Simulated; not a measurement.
# Angle-resolved view of the (110) face of zinc-blende AlAs (30-atom slab), part 3 of 3

Wanted: the bands by layer, the work function or ionisation potential, and valence spectra of the (110) face of zinc-blende AlAs (30-atom slab).

DFT, PBEsol, plane-wave PAW, scalar-relativistic; PAW set soft_1.

So far, gap on the k-mesh (eV): step 2 (relaxing the atoms) 0.887.

**3. Bands by layer (continued)**

Sums over each group's atoms; a table of it gives point samples, which can step over narrow peaks. Table of DOS of the group by E, zero at the valence-band maximum; 7 of 20 lines; values in states/eV:

| E (eV) | other layers: As 4p | other layers: Al 3p | other layers: As 4s | other layers: Al 3s | middle: As 4p | layer 2: As 4p | layer 3: As 4p |
| --- | --- | --- | --- | --- | --- | --- | --- |
| -13 | 0 | 0 | 0 | 0 | 0 | 0 | 0 |
| -12 | 8.4e-4 | 0.00506 | 0.0760 | 0.0465 | 1.1e-4 | 4.7e-5 | 5.5e-5 |
| -11 | 0.205 | 1.56 | 4.42 | 1.27 | 0.0207 | 0.0137 | 0.0218 |
| -10 | 0.146 | 4.75 | 13.5 | 0.622 | 0.00971 | 0.0232 | 0.0102 |
| -9 | 0 | 0 | 0 | 0 | 0 | 0 | 0 |
| -8 | 0 | 0 | 0 | 0 | 0 | 0 | 0 |
| -7 | 0 | 0 | 0 | 0 | 0 | 0 | 0 |
| -6 | 2.2e-4 | 8.9e-5 | 0 | 1.1e-4 | 5.8e-6 | 3.6e-5 | 5.6e-5 |
| -5 | 11.3 | 1.68 | 0.671 | 7.26 | 1.04 | 1.17 | 1.14 |
| -4 | 2.13 | 0.407 | 0.401 | 0.955 | 0.162 | 0.379 | 0.159 |
| -3 | 7.42 | 3.52 | 0.415 | 0.908 | 0.717 | 0.709 | 0.715 |
| -2 | 11.8 | 5.49 | 0.241 | 0.606 | 1.12 | 0.924 | 1.15 |
| -1 | 12.2 | 3.71 | 0.136 | 0.222 | 1.16 | 0.918 | 0.967 |
| 0 | 1.04 | 0.115 | 0.00302 | 0.00242 | 0.0986 | 0.0878 | 0.102 |
| 1 | 0.0296 | 0.180 | 0.0312 | 0.00657 | 2.9e-4 | 0.00339 | 0.00208 |
| 2 | 0.713 | 3.03 | 0.676 | 0.622 | 0.0460 | 0.102 | 0.0491 |
| 3 | 3.22 | 6.16 | 1.88 | 3.93 | 0.289 | 0.279 | 0.277 |
| 4 | 2.26 | 4.10 | 0.821 | 1.92 | 0.193 | 0.167 | 0.204 |

This run's widths, added to any smearing of the DOS itself: Gaussian 0.3 eV, Lorentzian 0.2 eV plus 0.05 an eV of depth. Table of intensity by binding energy, zero at the valence-band maximum; values in % of the maximum within 13 eV:

| binding energy (eV) | 21.2 eV | 100 eV | 250 eV | 1486.7 eV | 5950 eV |
| --- | --- | --- | --- | --- | --- |
| -1 | 2.46 | 2.28 | 2.65 | 2.51 | 1.26 |
| 0 | 21.0 | 15.0 | 19.4 | 19.0 | 8.75 |
| 1 | 96.5 | 78.0 | 93.5 | 87.8 | 40.0 |
| 2 | 82.7 | 75.8 | 86.6 | 81.6 | 38.4 |
| 3 | 54.6 | 57.7 | 63.2 | 58.7 | 29.3 |
| 4 | 28.7 | 39.0 | 40.5 | 36.7 | 20.0 |
| 5 | 57.3 | 72.6 | 79.9 | 75.0 | 38.7 |
| 6 | 7.34 | 10.1 | 10.9 | 10.5 | 5.87 |
| 7 | 2.01 | 4.49 | 4.48 | 4.44 | 3.25 |
| 8 | 1.13 | 5.89 | 5.42 | 5.54 | 4.91 |
| 9 | 1.15 | 18.8 | 16.1 | 16.3 | 15.6 |
| 10 | 3.56 | 96.8 | 86.4 | 92.6 | 92.1 |
| 11 | 2.60 | 55.0 | 51.8 | 57.2 | 56.4 |
| 12 | - | 13.7 | 13.1 | 14.6 | 14.2 |
| 13 | - | 4.07 | 3.84 | 4.19 | 4.03 |

Maxima picked by a test of local sharpness, so broad peaks and shoulders can be missing; peaks within 0.45 eV of a curve's cut are left out. Valence peaks, by row:

| photon energy (eV) | binding energy (eV) | height (% of the maximum within 13 eV) | main shell | its share (%) |
| --- | --- | --- | --- | --- |
| 21.2 | 5.004 | 57.7 | As 4p | 92.2 |
| 21.2 | 1.354 | 100 | As 4p | 97.54 |
| 100 | 10.15 | 100 | As 4s | 73.41 |
| 100 | 4.954 | 73.38 | Al 3s | 49.16 |
| 100 | 1.404 | 86.19 | As 4p | 53.49 |
| 250 | 10.2 | 91.08 | As 4s | 81.2 |
| 250 | 5.004 | 80.4 | As 4p | 51.41 |
| 250 | 1.404 | 100 | As 4p | 76.91 |
| 1487 | 10.2 | 100 | As 4s | 93 |
| 1487 | 5.004 | 75.53 | As 4p | 64.45 |
| 1487 | 1.404 | 93.33 | As 4p | 91.6 |
| 5950 | 10.2 | 100 | As 4s | 97.1 |
| 5950 | 5.004 | 38.96 | As 4p | 56.85 |
| 5950 | 1.404 | 42.9 | As 4p | 89.29 |

The planar mean, electrostatic potential oscillates, so the rows of the table below give means over windows of 1.03 Å about each position, cut where the curve ends. Its first 14 maxima inside the range that stand out by 2 % of the span (Å: eV): 7.8: -0.578, 9.1: -1.28, 10.1: 0.530, 11.2: -0.888, 12.2: 0.352, 13.1: -0.946, 14.1: 0.391, 15.1: -0.891, 16.2: 0.421, 17.2: -0.922, 18.2: 0.268, 19.1: -0.944, 20.1: 0.341, 21.2: -0.914. Its first 14 minima: 7.3: -1.44, 8.5: -2.76, 9.6: -1.69, 10.7: -1.58, 11.6: -1.74, 12.6: -1.73, 13.5: -1.66, 14.7: -1.72, 15.6: -1.74, 16.8: -1.73, 17.6: -1.75, 18.7: -1.73, 19.5: -1.71, 20.7: -1.76.

From the valence-band maximum. Table of planar mean, electrostatic potential by z; means over each step:

| z (Å) | planar mean, electrostatic potential (eV) |
| --- | --- |
| 0.52 | 5.35 |
| 1.54 | 5.35 |
| 2.57 | 5.35 |
| 3.60 | 5.34 |
| 4.63 | 5.28 |
| 5.66 | 4.22 |
| 6.69 | 0.513 |
| 7.72 | -1.05 |
| 8.75 | -2.05 |
| 9.78 | -0.720 |
| 10.81 | -1.12 |
| 11.84 | -0.760 |
| 12.87 | -1.26 |
| 13.90 | -0.726 |
| 14.93 | -1.28 |
| 15.96 | -0.718 |
| 16.99 | -1.33 |
| 18.02 | -0.744 |
| 19.05 | -1.36 |
| 20.08 | -0.735 |
| 21.11 | -1.37 |
| 22.14 | -0.731 |
| 23.17 | -1.37 |
| 24.20 | -0.730 |
| 25.23 | -1.36 |
| 26.26 | -0.692 |
| 27.29 | -1.32 |
| 28.32 | -0.689 |
| 29.35 | -1.32 |
| 30.38 | -0.710 |
| 31.41 | -1.20 |
| 32.44 | -0.627 |
| 33.47 | -2.00 |
| 34.50 | -1.11 |
| 35.53 | 0.233 |
| 36.56 | 3.93 |
| 37.59 | 5.27 |
| 38.62 | 5.34 |
| 39.65 | 5.35 |
| 40.68 | 5.35 |
| 41.71 | 5.35 |

Shapes are the site's partial DOS without matrix elements, which overweights lines from ligand s bands. Table of intensity by emission energy less the core level's binding energy, zero at the valence-band maximum; read off at these points; 7 of 10 lines; values in % of the unpolarised maximum:

| emission energy less the core level's binding energy (eV) | As K-beta valence | As K-beta valence, E along x | As K-beta valence, E along y | As K-beta valence, E along z | As L3-N1 | Al K-beta | Al K-beta, E along x |
| --- | --- | --- | --- | --- | --- | --- | --- |
| -13.50 | 2.20 | 2.21 | 2.20 | 2.20 | 7.42 | 2.13 | 2.19 |
| -13.00 | 2.50 | 2.51 | 2.49 | 2.49 | 10.7 | 3.02 | 3.10 |
| -12.50 | 2.87 | 2.88 | 2.86 | 2.87 | 16.5 | 4.73 | 4.83 |
| -12.00 | 3.34 | 3.35 | 3.33 | 3.34 | 27.7 | 8.61 | 8.77 |
| -11.50 | 3.91 | 3.93 | 3.89 | 3.92 | 46.6 | 17.5 | 17.8 |
| -11.00 | 4.53 | 4.54 | 4.50 | 4.54 | 72.1 | 32.1 | 32.8 |
| -10.50 | 5.09 | 5.10 | 5.06 | 5.10 | 96.0 | 49.2 | 50.4 |
| -10.00 | 5.58 | 5.60 | 5.55 | 5.59 | 93.7 | 49.6 | 51.3 |
| -9.50 | 6.12 | 6.16 | 6.10 | 6.09 | 61.1 | 26.0 | 28.6 |
| -9.00 | 6.89 | 6.97 | 6.89 | 6.81 | 33.2 | 11.4 | 12.5 |
| -8.50 | 8.06 | 8.19 | 8.09 | 7.91 | 19.1 | 6.33 | 6.77 |
| -8.00 | 9.79 | 9.97 | 9.84 | 9.55 | 12.3 | 4.43 | 4.67 |
| -7.50 | 12.3 | 12.6 | 12.4 | 12.0 | 8.69 | 3.71 | 3.86 |
| -7.00 | 16.2 | 16.6 | 16.4 | 15.6 | 6.68 | 3.67 | 3.80 |
| -6.50 | 22.1 | 22.8 | 22.4 | 21.3 | 5.66 | 4.43 | 4.56 |
| -6.00 | 31.1 | 32.1 | 31.5 | 29.8 | 5.57 | 7.22 | 7.52 |
| -5.50 | 42.5 | 43.9 | 43.0 | 40.7 | 6.83 | 17.1 | 17.8 |
| -5.00 | 52.2 | 54.0 | 52.4 | 50.2 | 8.99 | 26.5 | 26.2 |
| -4.50 | 57.1 | 59.0 | 56.9 | 55.5 | 9.65 | 22.3 | 21.7 |
| -4.00 | 61.1 | 62.7 | 60.6 | 60.1 | 9.11 | 22.8 | 22.1 |
| -3.50 | 68.5 | 69.7 | 67.9 | 68.0 | 8.32 | 40.9 | 41.0 |
| -3.00 | 79.0 | 79.9 | 78.2 | 78.9 | 7.73 | 68.5 | 68.6 |
| -2.50 | 89.7 | 90.1 | 88.5 | 90.3 | 6.82 | 84.6 | 84.4 |
| -2.00 | 97.7 | 97.3 | 96.6 | 99.2 | 5.81 | 99.8 | 98.8 |
| -1.73 | 99.8 | 98.7 | 99.0 | 102 | 5.34 | 99.2 | 99.4 |
| -1.63 | 100.0 | 98.6 | 99.3 | 102 | 5.17 | 99.0 | 99.2 |
| -1.50 | 99.7 | 97.9 | 99.3 | 102 | 4.96 | 97.6 | 97.6 |
| -1.00 | 92.6 | 89.1 | 93.4 | 95.2 | 4.17 | 76.2 | 79.2 |
| -0.50 | 76.1 | 71.9 | 77.7 | 78.9 | 3.29 | 42.6 | 50.0 |
| 0.00 | 55.4 | 52.0 | 56.7 | 57.5 | 2.03 | 15.0 | 17.4 |
| 0.50 | 37.7 | 35.6 | 38.5 | 39.0 | 1.34 | 6.16 | 6.75 |
| 1.00 | 25.9 | 24.6 | 26.4 | 26.8 | 1.02 | 3.69 | 3.94 |

Window up to 4.7 eV. Shell moments, by row:

| element | shell | occupied states an atom | centre of occupied part (eV) | rms width of occupied part (eV) | centre up to the window's top (eV) | rms width up to the window's top (eV) |
| --- | --- | --- | --- | --- | --- | --- |
| Al | 3s | 0.8912 | -5.758 | 2.918 | -2.067 | 5.005 |
| Al | 3p | 1.721 | -4.415 | 3.7 | -0.8653 | 4.79 |
| As | 4s | 1.474 | -9.623 | 2.293 | -7.517 | 5.192 |
| As | 4p | 3.858 | -2.529 | 1.719 | -1.66 | 2.657 |

Shapes are the site's partial DOS without matrix elements, which overweights lines from ligand s bands. Emission peaks, by row:

| line | energy (eV) | height (%) |
| --- | --- | --- |
| As K-beta valence | -1.604 | 100 |
| As K-beta valence, E along x | -1.704 | 98.73 |
| As K-beta valence, E along y | -1.554 | 99.42 |
| As K-beta valence, E along z | -1.604 | 102.1 |
| As L3-N1 | -10.25 | 100 |
| Al K-beta | -10.25 | 53.6 |
| Al K-beta | -5.004 | 26.61 |
| Al K-beta | -1.954 | 100 |
| Al K-beta, E along x | -10.2 | 54.94 |
| Al K-beta, E along x | -5.004 | 26.31 |
| Al K-beta, E along x | -1.854 | 99.53 |
| Al K-beta, E along y | -10.25 | 53.71 |
| Al K-beta, E along y | -4.954 | 25.6 |
| Al K-beta, E along y | -2.004 | 102 |
| Al K-beta, E along z | -10.2 | 52.21 |
| Al K-beta, E along z | -5.004 | 27.95 |
| Al K-beta, E along z | -1.954 | 98.92 |
| Al L2,3 | -10.55 | 20.18 |
| Al L2,3 | -5.054 | 100 |
| Al L2,3 | -3.004 | 17.08 |

The spectra weight each projected shell by its atomic cross section (Dirac–Hartree–Slater) and angular factor, for unpolarised light with the analyser at 54.7° from the beam. Broadening, on top of any smearing of the DOS itself: a Gaussian of 0.3 eV and a Lorentzian of 0.2 eV plus 0.05 times the binding energy (full widths), Fermi edge at 300 K. Each atom is damped by exp[−depth/(λ cos θ)], θ = 0° from the normal, λ from the universal curve. Curves are cut 10 eV under the photon energy, above any shell that the free atom's threshold puts out of reach, or at the lower edge of the window: 11.2 eV at 21.2 eV, 13.7 eV at 100 eV, 13.7 eV at 250 eV, 13.7 eV at 1486.7 eV and 13.7 eV at 5950 eV. Dipole terms alone, which is rough above 3 keV; no background, satellites or final-state effects.

Share of each shell in the spectrum's area (%), by photon energy:

| shell | 21.2 eV | 100 eV | 250 eV | 1486.7 eV | 5950 eV |
| --- | --- | --- | --- | --- | --- |
| Al 3s | 2.5 | 16.9 | 12.6 | 8.3 | 6.3 |
| Al 3p | 2.3 | 23.8 | 11.9 | 1.8 | 0.4 |
| As 4s | 0.2 | 30.1 | 28.6 | 36.0 | 56.6 |
| As 4p | 95.0 | 29.2 | 47.0 | 53.9 | 36.7 |

Regions along c: top from 32.2 to 39.4 Å, middle from 17.9 to 24.4 Å.

The largest force component on a free atom is 0.005 eV/Å, so the atoms are at rest for these settings too.

**4. Results**

```
ionisation potential          : 5.35 eV
electron affinity (Kohn–Sham) : 4.46 eV
```

In words: The valence top of the (110) face of zinc-blende AlAs (30-atom slab) lies 5.35 eV below the vacuum and the lowest empty level 4.46 eV. Only the strongest levels a point were stored, too few to count surface states. At 21.2 eV the valence spectrum has its highest listed peaks within 10.8 eV at 1.4 eV (As 4p) and 5.0 eV (As 4p). At 1486.7 eV the valence spectrum has its highest listed peaks within 13 eV at 1.4 eV (As 4p), 5.0 eV (As 4p) and 10.2 eV (As 4s). The shell named is the one with most of the intensity, cross sections included, not always the one with most states there. In the main run, from 1486.7 eV towards hard X-rays the As 4s share grows by 21 points, as its cross section falls more slowly with photon energy than those of the shells it gains on. The affinity uses the Kohn–Sham gap, which is too small, so the true affinity is lower and the true ionisation potential usually higher.

Wall times of the underlying runs (PBEsol, AlAs, 30 atoms, cutoff 420 eV), all on 4 threads of Arm Neoverse V1, shared host:

| run | k-mesh | wall time |
| --- | --- | --- |
| relaxation of atoms | 6×4×1 | 5.6 min |
| SCF, states at listed k-points and DOS | 8×6×1 | 9.5 min |

[Logs are printed without paths, hosts, clocks, repeated set-up lines and the standing remarks that a program may print on its own settings, such as how far it seeks lower states.]

[Hosts, paths, dates, database ids (printed as entryN), source tags and the programs' standing remarks are cut or masked in the printed files.]

[Maps of the electrostatic potential energy from the program leave out the sawtooth potential of an applied field or a dipole correction, so their vacuum need not be flat; work functions include it.]
